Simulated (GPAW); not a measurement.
# Calculated records

```json
{"subject": "Near-edge structure at the P K edge of zinc-blende (GaP)₁₋ₓ(InP)ₓ at x = 0.875", "lattice_ang": [[0.0, 5.8168, 5.8168], [5.8168, 0.0, 5.8168], [5.8168, 5.8168, 0.0]], "atoms": [["In", 0.9983, 0.0005, 0.9993], ["P", 0.1188, 0.1393, 0.1196], ["In", 0.0, 0.9998, 0.4991], ["P", 0.1252, 0.1251, 0.624], ["Ga", 1.0, 0.4995, 0.0012], ["P", 0.1188, 0.6207, 0.1215], ["In", 0.0008, 0.5007, 0.501], ["P", 0.1209, 0.62, 0.6406], ["In", 0.4984, 0.9981, 0.9996], ["P", 0.6231, 0.1233, 0.1252], ["In", 0.5, 0.999, 0.5001], ["P", 0.6246, 0.1251, 0.6242], ["In", 0.4986, 0.4986, 1.0], ["P", 0.6396, 0.6187, 0.1187], ["In", 0.5005, 0.5005, 0.498], ["P", 0.6253, 0.6244, 0.6246]], "method": "X-ray absorption from dipole matrix elements to empty bands, plane-wave PAW PBE (and 2 further levels or steps)", "program": "GPAW 26.7.0", "settings_of_one_run": "absorber element P, edge K, core hole XCH, cutoff 400 eV, 3×3×3 k-mesh, smearing width 0.04 eV, charge keyword -1 e, hole distance 8.226 Å, k mesh spectrum 4×4×4, empty bands 201, core width tabulated 0.53 eV", "cost": "6 runs, 30 min in all on 4 MPI ranks of Arm Neoverse V1, shared host (the runs of this entry)", "results": {"absorber_and_edge": "P K, atom 2 of the ground-state input (counted from 1)", "surroundings": "1 Ga at 2.42 Å and 3 In at 2.55 Å (distorted tetrahedral)", "highest_intensity_below_16_ev": "3.9 eV above the zero, height 2.10", "photon_energy_of_the_zero_with_the_added_terms": "2139.6 eV (raw 2155.6 eV; uncertain by a few eV)"}}
```

[Logs are printed without paths, hosts, clocks, repeated set-up lines and the standing remarks that a program may print on its own settings, such as how far it seeks lower states.]

[Hosts, paths, dates, database ids (printed as entryN), source tags and the programs' standing remarks are cut or masked in the printed files.]

[Lists of maxima count a maximum above −3 eV only where it reaches 4 % of the highest in the window and stands out from its surroundings by 2 % of it (1.5 % where it reaches 55 %); shoulders and weaker maxima are passed over, and of the rest the first, up to two pre-edge ones and the few strongest are named.]
